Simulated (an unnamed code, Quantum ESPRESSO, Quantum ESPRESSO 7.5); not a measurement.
# honeycomb PAs, layer by layer

What does each added layer of honeycomb PAs bring in screening, and what does it do to the gap?

Calculated with Quantum ESPRESSO 7.5; plane-wave DFT, PBEsol, GBRV ultrasoft pseudopotentials (geometry by the unnamed code with PAW datasets; geometry under PBE and PBE-D3(BJ)).

## 1. Set-up

The cell holds 2 atoms: 1 As and 1 P. Cell: a = 3.440 Å, b = 3.440 Å, c = 18.320 Å, α = 90.0°, β = 90.0°, γ = 120.0°. It derives from PAs. Vacuum lies along c.

Coordinates:

```cif
data_structure
_symmetry_space_group_name_H-M 'P 1'
_symmetry_Int_Tables_number 1
_cell_length_a 3.4400
_cell_length_b 3.4400
_cell_length_c 18.3200
_cell_angle_alpha 90.000
_cell_angle_beta 90.000
_cell_angle_gamma 120.000
_cell_volume 187.75
loop_
_atom_site_label
_atom_site_type_symbol
_atom_site_fract_x
_atom_site_fract_y
_atom_site_fract_z
_atom_site_occupancy
As1 As 0.66667 0.33333 0.46397 1
P2 P 0.33333 0.66667 0.53603 1
```

This sheet is a model structure: its symmetry is held, and its stability is not tested here.

## 2. Relaxation with the unnamed code, 1 layer

A relaxation in the unnamed code fixes the structure of this slab for the runs on it.

Input file input.yaml:

```yaml
crystal:
  lattice:
    - [3.44, 0.0, 0.0]
    - [-1.72, 2.979127389, 0.0]
    - [0.0, 0.0, 18.32]
  atoms:
    - { symbol: As, position: [0.6666666667, 0.3333333333, 0.4639737991] }
    - { symbol: P, position: [0.3333333333, 0.6666666667, 0.5360262009] }
kpoints:
  mp_grid: { grid: [12, 12, 1] }
hamiltonian:
  xc: pbe
scf:
  occupations: { method: fermi_dirac, width: 0.05 }
  convergence: { dr2_threshold: 1.0e-08 }
efield:
  axis: 3
  dipole_correction: true
  ramp_position: 0.97
  ramp_width: 0.04
relax:
  f_tol: 0.01
  cell: { fix: [c, alpha, beta] }
output:
  write_potential: true
  write_density: true
  volumetric_format: npy
```

Launch:

```sh
> dft run input.yaml --threads 4 --pin off --max-ram 8192MiB --backend cpu --events-out ev --progress --plain --runs-dir out
```

Numbers of over 12 decimals in the logs are rounded to 6 here.

Output:

```text
Warning: relax.cell: scf.convergence.dr2_threshold = 1e-8 eV is looser than the 2e-10 eV advised for a relaxation that steers and ends on the stress (1e-10 eV for each atom of the cell: 2). What an SCF threshold leaves in a stress goes as its square root, and in the free energy as the threshold itself, and one threshold admits the most on a small cell: [figures from the program's tests cut] Set scf.convergence.dr2_threshold to 2e-10 eV or tighter. The threshold is an SCF's pass mark: one that does not reach it within its budget of iterations ends unconverged, or closes short of it on a stop that the run arms, and scf.convergence.dr2_threshold's page says what that costs each kind of run
Engine: dft, x86_64-unknown-linux-gnu
Pseudopotentials: kind: paw
Pseudopotential: As, paw, valence charge 15, recommended cutoff 420 eV (normal), As.paw
Pseudopotential: P, paw, valence charge 5, recommended cutoff 420 eV (normal), P.paw
Functional definition: PBE
  parameter kappa = 0.804
  parameter beta = 0.066725
  exchange = pbe_x(kappa = kappa, mu = beta*pi^2/3)
  correlation = pbe_c(beta = beta)
Crystal: 2 atoms, lattice volume = 187.747 Å³
Basis set: ecut = 420 eV, 3625 PW (Γ), exchange–correlation on 48×48×250 points (8 copies of the dense FFT grid, shifted against one another)
Bands: 14, of which v1, the nominal top of the filled ones, is band 10 counted from 1 (9 counted from 0)
Symmetry: 6 space group operations
Space group: P3m1 (ITA 156), of the structure as read, at distance tolerance 5.7e-5 Å
k-points: 19 of 144 (time reversal used)
Non-local potential: As, projectors of the file, l = 0: 2, l = 1: 2, l = 2: 3, l = 3: 1
Non-local potential: P, projectors of the file, l = 0: 2, l = 1: 2, l = 2: 2
PAW form: soft (Blöchl's): semilocal exchange-correlation on the pseudo side does not see the compensation charge
PAW one-centre angular grid: As, 590 points (default); XC on 64 Gauss nodes
PAW one-centre angular grid: P, 110 points (default); XC on 64 Gauss nodes
Initial density: superposition of atomic densities (neutral atoms: chi_scale 0, normalization atom), corrected by the library's trained network
Initial wavefunctions: pseudopotential atomic-orbital guess
Functional: x = pbe(κ = 0.804, μ = 0.219515), c = pbe(β = 0.066725)
SCF iter   1: F=—  HF=-5611.711506 eV  |F-HF|=—  |Δ(HF+E_count)|=         —  Δρ=1.43e-3  dr2=2.55e-2  ethr=1.77e-3  p=-0.008 e·Å  D=-7.78e-3 V/Å  ΔV_dip=0.14 eV  dr2_dipole=6.19e-3  V_vac-E_F(+/−)=4.96/4.82 eV  ⟨swp⟩=7.1  Hψ=1879  notcnv=0
efield: sawtooth ramp at fractional position 0.9700 (set: `efield.ramp_position`, or a place that a band, a saddle search or an elastic batch's reference lends), width 0.0400; the density the first Hamiltonian is built on has a dipole p = -0.008 e·Å; the dipole correction subtracts the counter field D = -7.78e-3 V/Å, which shifts the + side's vacuum level by +0.14 eV against the − side's; the planar-averaged density in the ramp window peaks in size at 8.2e-6 e/Å³
preconditioner: auto → none  [insulator: Δε(μ)=1.827 eV  Ē_g=9.725 eV  σ=0.050 eV  W_gap=1.00  n_scr=10 (ndim 8)  ℏωp=8.6 eV  f_vac=0.708  D(μ)=0.00/eV (n_scr^D=0)  ε∞_Penn≈1.8]
SCF iter   2: F=—  HF=-5611.738939 eV  |F-HF|=—  |Δ(HF+E_count)|=   2.74e-2  Δρ=3.56e-3  dr2=1.95e-1  ethr=1.28e-4  p=-0.065 e·Å  D=-6.24e-2 V/Å  ΔV_dip=1.14 eV  dr2_dipole=4.00e-2  V_vac-E_F(+/−)=5.44/4.29 eV  ⟨swp⟩=4.0  Hψ=687  notcnv=0
SCF iter   3: F=—  HF=-5611.710381 eV  |F-HF|=—  |Δ(HF+E_count)|=   2.86e-2  Δρ=4.49e-4  dr2=7.61e-4  ethr=1.28e-4  p=-0.025 e·Å  D=-2.44e-2 V/Å  ΔV_dip=0.45 eV  dr2_dipole=1.07e-4  V_vac-E_F(+/−)=5.11/4.66 eV  ⟨swp⟩=3.7  Hψ=473  notcnv=0
SCF iter   4: F=—  HF=-5611.710869 eV  |F-HF|=—  |Δ(HF+E_count)|=   4.87e-4  Δρ=1.37e-4  dr2=3.61e-5  ethr=3.81e-6  p=-0.028 e·Å  D=-2.66e-2 V/Å  ΔV_dip=0.49 eV  dr2_dipole=3.91e-6  V_vac-E_F(+/−)=5.12/4.63 eV  ⟨swp⟩=3.0  Hψ=592  notcnv=0
SCF iter   5: F=—  HF=-5611.710921 eV  |F-HF|=—  |Δ(HF+E_count)|=   5.19e-5  Δρ=5.92e-5  dr2=4.14e-6  ethr=1.81e-7  p=-0.028 e·Å  D=-2.74e-2 V/Å  ΔV_dip=0.50 eV  dr2_dipole=1.25e-7  V_vac-E_F(+/−)=5.13/4.63 eV  ⟨swp⟩=2.0  Hψ=500  notcnv=0
SCF iter   6: F=—  HF=-5611.710913 eV  |F-HF|=—  |Δ(HF+E_count)|=   7.75e-6  Δρ=9.12e-6  dr2=4.30e-7  ethr=2.07e-8  p=-0.029 e·Å  D=-2.75e-2 V/Å  ΔV_dip=0.50 eV  dr2_dipole=6.70e-8  V_vac-E_F(+/−)=5.13/4.63 eV  ⟨swp⟩=3.0  Hψ=599  notcnv=0
SCF iter   7: F=-5611.710913 eV  HF=-5611.710913 eV  |F-HF|=2.83e-9  |Δ(HF+E_count)|=   1.44e-7  Δρ=1.50e-6  dr2=7.03e-9  ethr=5.00e-11  p=-0.029 e·Å  D=-2.75e-2 V/Å  ΔV_dip=0.50 eV  dr2_dipole=1.01e-9  V_vac-E_F(+/−)=5.13/4.63 eV  ⟨swp⟩=9.4  Hψ=1921  notcnv=0
SCF 1 converged in 7 iterations: F = -5611.710913 eV  dr2 = 7.03e-9
  greatest PAW one-centre occupation: 0.999 electrons in one spin orbital (limit 2), on the As atom at site 0 (counted from 0), in its partial waves of l = 2
relax step   1: F+E_penalty+E_count = -5611.71091297 eV  Δ(F+E_penalty+E_count) = +0.000e0 eV  max|allowed force component| = 3.041e-2 eV/Å  Δτ_max = 0.0000 Å  P = +0.127 GPa  Ω = 187.747 Å³  fix = [c, alpha, beta]  reactions: c +0.034 GPa  (7 SCF iters, accepted)
Crystal: 2 atoms, lattice volume = 189.089 Å³
Basis set: ecut = 420 eV, 3661 PW (Γ), exchange–correlation on 48×48×250 points (8 copies of the dense FFT grid, shifted against one another)
Initial density: handed on by an earlier stage of this run
Initial wavefunctions: those handed on with the density
iter 1 solved again at ethr=9.21e-7 eV; its pass at ethr=3.10e-3 eV (dr2=1.84e-4 eV) is discarded
SCF iter   1: F=—  HF=-5611.711614 eV  |F-HF|=—  |Δ(HF+E_count)|=         —  Δρ=1.97e-4  dr2=1.69e-4  ethr=9.21e-7  p=-0.029 e·Å  D=-2.75e-2 V/Å  ΔV_dip=0.50 eV  dr2_dipole=1.41e-7  V_vac-E_F(+/−)=5.14/4.63 eV  ⟨swp⟩=3.1  Hψ=1921  notcnv=0
efield: sawtooth ramp at fractional position 0.9700 (set: `efield.ramp_position`, or a place that a band, a saddle search or an elastic batch's reference lends), width 0.0400; the density the first Hamiltonian is built on has a dipole p = -0.029 e·Å; the dipole correction subtracts the counter field D = -2.75e-2 V/Å, which shifts the + side's vacuum level by +0.50 eV against the − side's; the planar-averaged density in the ramp window peaks in size at 9.3e-8 e/Å³
preconditioner: auto → none  [insulator: Δε(μ)=1.855 eV  Ē_g=9.679 eV  σ=0.050 eV  W_gap=1.00  n_scr=10 (ndim 8)  ℏωp=8.5 eV  f_vac=0.707  D(μ)=0.00/eV (n_scr^D=0)  ε∞_Penn≈1.8]
[...]
preconditioner: auto → none  [insulator: Δε(μ)=1.821 eV  Ē_g=9.644 eV  σ=0.050 eV  W_gap=1.00  n_scr=10 (ndim 8)  ℏωp=8.5 eV  f_vac=0.706  D(μ)=0.00/eV (n_scr^D=0)  ε∞_Penn≈1.8]
SCF iter   2: F=—  HF=-5611.711312 eV  |F-HF|=—  |Δ(HF+E_count)|=   5.44e-5  Δρ=1.12e-4  dr2=1.51e-5  ethr=8.68e-7  p=-0.029 e·Å  D=-2.77e-2 V/Å  ΔV_dip=0.51 eV  dr2_dipole=4.11e-8  V_vac-E_F(+/−)=5.14/4.63 eV  ⟨swp⟩=2.0  Hψ=335  notcnv=0
SCF iter   3: F=—  HF=-5611.711313 eV  |F-HF|=—  |Δ(HF+E_count)|=   1.29e-6  Δρ=3.69e-5  dr2=4.84e-6  ethr=7.55e-8  p=-0.029 e·Å  D=-2.75e-2 V/Å  ΔV_dip=0.50 eV  dr2_dipole=7.48e-7  V_vac-E_F(+/−)=5.13/4.63 eV  ⟨swp⟩=2.0  Hψ=360  notcnv=0
SCF iter   4: F=—  HF=-5611.711291 eV  |F-HF|=—  |Δ(HF+E_count)|=   2.20e-5  Δρ=4.60e-5  dr2=3.09e-5  ethr=2.42e-8  p=-0.029 e·Å  D=-2.81e-2 V/Å  ΔV_dip=0.51 eV  dr2_dipole=6.40e-6  V_vac-E_F(+/−)=5.14/4.62 eV  ⟨swp⟩=2.4  Hψ=354  notcnv=0  recentre
SCF iter   5: F=—  HF=-5611.711287 eV  |F-HF|=—  |Δ(HF+E_count)|=   4.51e-6  Δρ=9.61e-6  dr2=9.42e-8  ethr=2.42e-8  p=-0.029 e·Å  D=-2.76e-2 V/Å  ΔV_dip=0.51 eV  dr2_dipole=2.54e-9  V_vac-E_F(+/−)=5.13/4.63 eV  ⟨swp⟩=2.0  Hψ=314  notcnv=0
SCF iter   6: F=-5611.711287 eV  HF=-5611.711287 eV  |F-HF|=2.74e-10  |Δ(HF+E_count)|=   2.56e-8  Δρ=1.48e-6  dr2=2.55e-9  ethr=5.00e-11  p=-0.029 e·Å  D=-2.76e-2 V/Å  ΔV_dip=0.51 eV  dr2_dipole=3.83e-12  V_vac-E_F(+/−)=5.13/4.63 eV  ⟨swp⟩=8.5  Hψ=1812  notcnv=0
SCF 3 converged in 6 iterations: F = -5611.711287 eV  dr2 = 2.55e-9
relax step   3: F+E_penalty+E_count = -5611.71128681 eV  Δ(F+E_penalty+E_count) = +2.458e-4 eV  max|allowed force component| = 9.977e-2 eV/Å  Δτ_max = 0.0052 Å  P = -0.077 GPa  Ω = 189.506 Å³  energy of the carried Pulay correction = -5.100e-5 eV  fix = [c, alpha, beta]  (6 SCF iters, rejected (line search))
[...]
relax step   4: F+E_penalty+E_count = -5611.71166607 eV  Δ(F+E_penalty+E_count) = -1.335e-4 eV  max|allowed force component| = 2.993e-4 eV/Å  Δτ_max = 0.0019 Å  P = -0.000 GPa  Ω = 189.273 Å³  energy of the carried Pulay correction = -4.428e-5 eV  fix = [c, alpha, beta]  reactions: c -0.001 GPa  (6 SCF iters, accepted)
Initial wavefunctions: pseudopotential atomic-orbital guess (no wavefunctions were taken with the density)
iter 1 solved again at ethr=1.62e-6 eV; its pass at ethr=3.10e-3 eV (dr2=3.25e-4 eV) is discarded
SCF iter   1: F=—  HF=-5611.711713 eV  |F-HF|=—  |Δ(HF+E_count)|=         —  Δρ=5.10e-6  dr2=4.69e-9  ethr=1.62e-6  p=-0.029 e·Å  D=-2.76e-2 V/Å  ΔV_dip=0.50 eV  dr2_dipole=6.89e-12  V_vac-E_F(+/−)=5.15/4.65 eV  ⟨swp⟩=3.3  Hψ=2592  notcnv=0
efield: sawtooth ramp at fractional position 0.9700 (set: `efield.ramp_position`, or a place that a band, a saddle search or an elastic batch's reference lends), width 0.0400; the density the first Hamiltonian is built on has a dipole p = -0.029 e·Å; the dipole correction subtracts the counter field D = -2.76e-2 V/Å, which shifts the + side's vacuum level by +0.50 eV against the − side's; the planar-averaged density in the ramp window peaks in size at 8.0e-8 e/Å³
eigensolver tolerance schedule: the retry pair's looser diagonalisation over-reported the residual by 69261.94 of it (diagonalisation noise at an unbounded share of the residual, at the tolerance the schedule requests for it); recorded, not acted on — ethr = c·dr2/N_el stays at c = 1.0e-1
preconditioner: auto → none  [insulator: Δε(μ)=1.845 eV  Ē_g=9.667 eV  σ=0.050 eV  W_gap=1.00  n_scr=10 (ndim 8)  ℏωp=8.5 eV  f_vac=0.706  D(μ)=0.00/eV (n_scr^D=0)  ε∞_Penn≈1.8]
SCF iter   2: F=—  HF=-5611.711704 eV  |F-HF|=—  |Δ(HF+E_count)|=   8.75e-6  Δρ=2.94e-6  dr2=4.40e-9  ethr=2.35e-11  p=-0.029 e·Å  D=-2.76e-2 V/Å  ΔV_dip=0.50 eV  dr2_dipole=2.87e-11  V_vac-E_F(+/−)=5.15/4.65 eV  ⟨swp⟩=10.2  Hψ=2476  notcnv=0
SCF iter   3: F=-5611.711711 eV  HF=-5611.711708 eV  |F-HF|=2.99e-6  |Δ(HF+E_count)|=   3.85e-6  Δρ=1.68e-6  dr2=3.83e-9  ethr=2.20e-11  p=-0.029 e·Å  D=-2.76e-2 V/Å  ΔV_dip=0.50 eV  dr2_dipole=6.05e-10  V_vac-E_F(+/−)=5.15/4.65 eV  ⟨swp⟩=7.9  Hψ=1736  notcnv=0
SCF 5 converged in 3 iterations: F = -5611.711711 eV  dr2 = 3.83e-9
relax step   5: F+E_penalty+E_count = -5611.71171093 eV  Δ(F+E_penalty+E_count) = -4.486e-5 eV  max|allowed force component| = 3.310e-4 eV/Å  Δτ_max = 0.0000 Å  P = -0.000 GPa  Ω = 189.273 Å³  fix = [c, alpha, beta]  reactions: c -0.000 GPa  stress off target by 5.00e-6 GPa on what of the cell is left free  SCF on the basis re-selected at this cell (its energy is not comparable with the rows above)  (3 SCF iters)
basis re-selected at this cell: Δ(F+E_penalty+E_count) = -4.486e-5 eV, ΔP = +0.000 GPa vs the last step (what re-selecting the basis moved, of the pressure what is left beyond the Pulay correction that the steps carried, after the strain that the cell walked since its last selection, with what the two solves' SCF thresholds leave and, on support functions, any second-order correction that the steps lacked; it is no m [...]
WARN: The input density's exchange-correlation potential varies sharply where the density is thin. Do not read a vacuum level from v_tot or v_xc, or from such a field of the output density. On a cell that repeats whose density bears no net charge and no dipole along the vacuum's axis use v_es (v_loc + v_h of the components); under efield.dipole_correction with no amplitude use v_es + v_field, which holds any external [...]
SCF converged after 3 iterations
Free energy (F): -5611.711711 eV
Harris-Foulkes:  -5611.711708 eV  (|F-HF|=2.99e-6)
Internal energy: -5611.711711 eV  (E = F + TS)
E sigma→0 (E₀):  -5611.711711 eV
Fermi energy:    -1.918561 eV
Dipole field:    D = -0.027591 V/Å  (p = -0.028859 e·Å, saw-weighted, corrected)
Work function:   Φ+ = 5.1511 eV   Φ− = 4.6457 eV
Levels:          The Fermi level and band energies are counted from a zero that moves with the ramp; work functions are not
--- Per-component energies (eV) ---
  E_band       = -457.268197
  E_kinetic    = 170.648697
  E_local      = -9718.877105  (includes V_loc(G=0)·N_el)
  E_nonlocal   = -636.441097
  E_hartree    = 4820.311756
  E_xc         = -139.429160
  E_vxc        = -138.191011  (∫ρ·V_xc dr)
  E_paw        = -2404.173855  (= ΣΔE_a)
  E_vpaw       = 225.047550  (= ΣTr[D̂ρ^β])
  E_aug_tail   = 0.000012  (compensation charges beyond the density's cutoff)
  E_efield     = 0.000398  (sawtooth field / dipole correction)
  E_vefield    = -0.080035  (∫n·V_field dr)
  E_ewald      = 2296.248644
  E_smearing   = -0.000000  (= −TS)
  E_closure    = -0.000000  (closes the sum)
  Σ components = -5611.711711   (vs F -5611.711711, Δ=0.00e0)
--- Forces (eV/Å), atoms counted from 1 ---
  atom   1  As     0.00000000     0.00000000     0.00033313
  atom   2  P      0.00000000    -0.00000000    -0.00032893
  max |Σ_I F_I| component: 4.20e-6 eV/Å
--- Stress (GPa, compression-positive) ---
       -0.000005       0.000000       0.000000
        0.000000      -0.000005       0.000000
        0.000000       0.000000      -0.000312
  P = ⅓ Tr σ = -0.0001 GPa (-0.001 kbar)
--- Band table (eV; the first three rows and the last of 19) ---
  k-point 0: bands = [... 6 lower, -9.4535, -3.2203, -2.8251, -2.8251, -0.0873, 0.9443, 0.9443, 2.2483]
  k-point 1: bands = [... 6 lower, -9.4145, -3.7037, -3.1673, -3.0460, 0.3235, 1.0419, 1.1926, 2.3905]
  k-point 2: bands = [... 6 lower, -9.3515, -5.1339, -3.5326, -3.0438, -0.2015, 1.6865, 1.9396, 2.7832]
  k-point 18: bands = [... 6 lower, -12.2005, -7.5205, -4.6656, -4.5974, -0.6418, 2.1965, 2.3191, 5.5212]
--- Relaxed structure (4 steps of the walk, 3 accepted, 1 SCFs on fresh bases) ---
  F+E_penalty+E_count = -5611.71171093 eV   max|allowed force component| = 3.310e-4 eV/Å   (the final SCF, on the basis selected at the relaxed cell)
  cell:  # Å, volume = 189.2734 Å³
    - [3.453956, 0, 0]
    - [-1.726978, 2.991213, 0]
    - [0, 0, 18.32]
  atoms:
    - { symbol: As, position: [0.666667, 0.333333, 0.464008] }
    - { symbol: P, position: [0.333333, 0.666667, 0.535992] }
```

Elapsed: 8 s, on 4 threads of Intel Xeon Platinum 8488C (Sapphire Rapids), shared host; peak memory 0.6 GiB; 29 s of CPU time.

Step by step:

```csv
step,energy less that of the first step (eV),largest force component (eV/Å),pressure (GPa),volume (Å³)
1,0.0000,0.0304,0.13,187.75
2,-0.0006,0.0602,0.05,189.09
3,-0.0004,0.0998,-0.08,189.51
4,-0.0008,0.0003,0.00,189.27
5*,-0.0008,0.0003,0.00,189.27
```

Relaxation steps marked * repeat the geometry before them on a plane-wave basis chosen anew for their cell, so energy and pressure can jump there. Relaxation step 3 was tried and not accepted.

```csv
cell as run,before,after,change
a (Å),3.440,3.454,+0.4 %
b (Å),3.440,3.454,+0.4 %
```

The relaxed structure:

```
As P
1.0
     3.45396    0.00000    0.00000
    -1.72698    2.99121    0.00000
     0.00000    0.00000   18.32000
As P
1 1
Direct
  0.66667 0.33333 0.46401
  0.33333 0.66667 0.53599
```

Read from the output:

| Quantity | Value |
| --- | --- |
| free energy | -5611.7117 eV |
| Fermi energy | -1.919 eV |
| gap by band count | 1.845 eV |
| symmetry operations | 6 |
| dipole along the normal | -0.02886 e·Å |
| vacuum level at the upper face over a Fermi level inside the gap | 5.151 eV |
| vacuum level at the lower face over a Fermi level inside the gap | 4.646 eV |

[end of part 1 of 7]

[Logs are printed without paths, hosts, clocks, repeated set-up lines and the standing remarks that a program may print on its own settings, such as how far it seeks lower states.]

[Hosts, paths, dates, database ids (printed as entryN), source tags and the programs' standing remarks are cut or masked in the printed files.]

[Maps of the electrostatic potential energy from the unnamed code leave out the sawtooth potential of an applied field or a dipole correction, so their vacuum need not be flat; planar profiles and work functions include it.]
